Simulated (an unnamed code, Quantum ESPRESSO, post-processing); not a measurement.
Entries from a set of simulations; values are calculated unless marked as measured.

```
! title: Ballistic transmission: Ir chain with one bond drawn out by 0.3 Å
! method: plane-wave DFT, PBE, GBRV ultrasoft pseudopotentials (and 3 further levels or steps)
! program: Quantum ESPRESSO 7.5, the unnamed code and post-processing
! settings of one run: cutoff 34 Ry, smearing, Marzari-Vanderbilt smearing, smearing width 0.01 Ry, SCF threshold 1.00e-7 Ry, gbrv-pbe-1.5 potentials, 1×1×3 k-mesh, mpi ranks 4, pools 1, omp threads 1
! notes: The program’s warnings: large negative density. pwcond’s lead, cut out of the junction cell, has fewer channels than the unnamed code’s near -0.6, -1 and -2 eV, so its T is in doubt there. The geometry is as built, not relaxed, and the leads are short. The chain ran without spin polarisation; chains of d metals can be magnetic. Spin-orbit coupling is left out; depending on the atoms that carry the levels of interest, it can split and shift them by tenths of an eV to an eV or more.
! conductance from T at the Fermi level, a cell (G₀ = 2e²/h): 5.58 G₀
! lead channels per spin: 6.00
! the same conductance by the unnamed code: 5.48 G₀
CELL_PARAMETERS angstrom
7.50000 0.00000 0.00000
0.00000 7.50000 0.00000
0.00000 0.00000 32.50000
ATOMIC_POSITIONS crystal
Ir 0.50000 0.50000 0.00000
Ir 0.50000 0.50000 0.07077
Ir 0.50000 0.50000 0.14154
Ir 0.50000 0.50000 0.21231
Ir 0.50000 0.50000 0.28308
Ir 0.50000 0.50000 0.35385
Ir 0.50000 0.50000 0.42462
Ir 0.50000 0.50000 0.50462
Ir 0.50000 0.50000 0.57538
Ir 0.50000 0.50000 0.64615
Ir 0.50000 0.50000 0.71692
Ir 0.50000 0.50000 0.78769
Ir 0.50000 0.50000 0.85846
Ir 0.50000 0.50000 0.92923
```

Measured cost of this study's runs, whether or not they are used above (PBE, Ir, 14 atoms), on shared hosts:

| program | run | k-mesh | cutoff | hardware | wall time |
| --- | --- | --- | --- | --- | --- |
| unnamed code | SCF and transmission | 1×1×4 | 420 eV | 4 threads of Arm Neoverse V2 | 40 s |

Each time is that of one step. Some steps read the files of earlier runs, which need not all be listed here.

[Logs are printed without paths, hosts, clocks, repeated set-up lines and the standing remarks that a program may print on its own settings, such as how far it seeks lower states.]

[Hosts, paths, dates, database ids (printed as entryN), source tags and the programs' standing remarks are cut or masked in the printed files.]

[Maps of the electrostatic potential energy from the unnamed code leave out the sawtooth potential of an applied field or a dipole correction, so their vacuum need not be flat; planar profiles and work functions include it.]
